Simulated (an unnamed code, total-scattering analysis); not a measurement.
# BeF2: neutron weights and totals by hand

A simulated model of BeF2 at 1100 K, fixed volume (mean pressure 1.0 GPa), from ab initio molecular dynamics with the unnamed code (PBE, plane waves, PAW set soft_1, Nose-Hoover chain, no spin, fixed volume). The average runs over 1.12 ps of 72 atoms, so shells between rare elements are rough. Mean temperature 1152 K, largest m.s.d. 0.46 Å², energy drift -4 meV an atom (last third less first, no steady trend); the first quarter of the run is discarded. Preparation: a classical melt of SiO2 with the elements renamed and the cell rescaled, then 0.5 ps at 1430 K with a cheaper basis and a friction of 10 ps⁻¹ (mean temperature of the first stage 1353 K), too short to forget the start in full. So short a stretch relaxes bonds and nearest shells but still remembers its start. It is a melt by its history, in a run too short to show flow. Atom fractions Be 0.3333, F 0.6667; masses Be 9.012, F 18.998 u; density 1.9500 g/cm³; coherent lengths Be 7.79, F 5.654 fm. Faber–Ziman partials at a few Q:

| Q (Å⁻¹) | S F–F | S Be–F | S Be–Be |
| --- | --- | --- | --- |
| 1.60 | 0.355 | 2.492 | 0.936 |
| 4.50 | 0.631 | 1.356 | 1.523 |
| 5.10 | 1.182 | 1.718 | 1.238 |

The pair function g(BeF), r in Å, every 0.06 Å up to its first minimum: 1.35 0.30, 1.41 2.35, 1.47 6.40, 1.53 9.45, 1.59 9.25, 1.65 6.60, 1.71 4.08, 1.77 1.77, 1.83 1.02, 1.89 0.48, 1.95 0.17, 2.01 0.09, 2.07 0.05, 2.13 0.02, 2.19 0.01.

**Tasks.** (a) The number density. (b) The neutron weights. (c) The neutron S(Q) at the listed Q. (d) The Bhatia–Thornton terms S_NN and S_CC there. (e) The number of F around Be.

(a) The mean mass is 0.3333×9.012 + 0.6667×18.998 = 15.670 u, so ρ₀ = 1.9500/(15.670 × 1.66054) = 0.07494 Å⁻³.

(b) ⟨b⟩ = 0.3333×7.79 + 0.6667×5.654 = 6.366 fm. The weight of a pair is ci cj bi bj (2 − δij)/⟨b⟩²: F–F 0.351, Be–F 0.483, Be–Be 0.166; they sum to 1.000.

(c) S = 1 + Σ w (Sij − 1). At 1.60 Å⁻¹: 1 − 0.226 + 0.721 − 0.011 = 1.484; Be–F pushes up most; F–F pulls down most. At 4.50 Å⁻¹: 1 − 0.129 + 0.172 + 0.087 = 1.130; Be–F pushes up most; F–F pulls down most. At 5.10 Å⁻¹: 1 + 0.064 + 0.347 + 0.040 = 1.451; Be–F pushes up most.

(d) S_NN = c₁²S₁₁ + c₂²S₂₂ + 2c₁c₂S₁₂ and S_CC = c₁c₂[1 + c₁c₂(S₁₁ + S₂₂ − 2S₁₂)], with 1 = Be: 1.60 Å⁻¹: S_NN = 1.37, S_CC/(c₁c₂) = 0.18; 4.50 Å⁻¹: S_NN = 1.05, S_CC/(c₁c₂) = 0.88; 5.10 Å⁻¹: S_NN = 1.43, S_CC/(c₁c₂) = 0.77. A random mixture has S_CC/(c₁c₂) = 1; a value well above it means concentration waves of period 2π/Q: alternation near the main peak or below it, clustering toward Q = 0.

(e) n = 4πρ₀ c(F) Σ r² g Δr. The sum Σ r² g over the listed points is 106.5 Å², so n = 4π × 0.07494 × 0.6667 × 106.5 × 0.06 = 4.01; counting pairs in the frames up to 2.24 Å gives 4.00. By balance, each F has n c(Be)/c(F) = 2.01 Be.

Wall times in the study that this comes from, which may hold more runs than are used here (unnamed code, PBE, BeF2, 72 atoms, k-mesh 1×1×1), all on 4 threads of Intel Xeon 6975P-C (Granite Rapids), shared host:

| run | cutoff | wall time |
| --- | --- | --- |
| dynamics stopped short of 355 steps | 320 eV | 16 min |
| dynamics of 985 steps | 420 eV | 57 min |
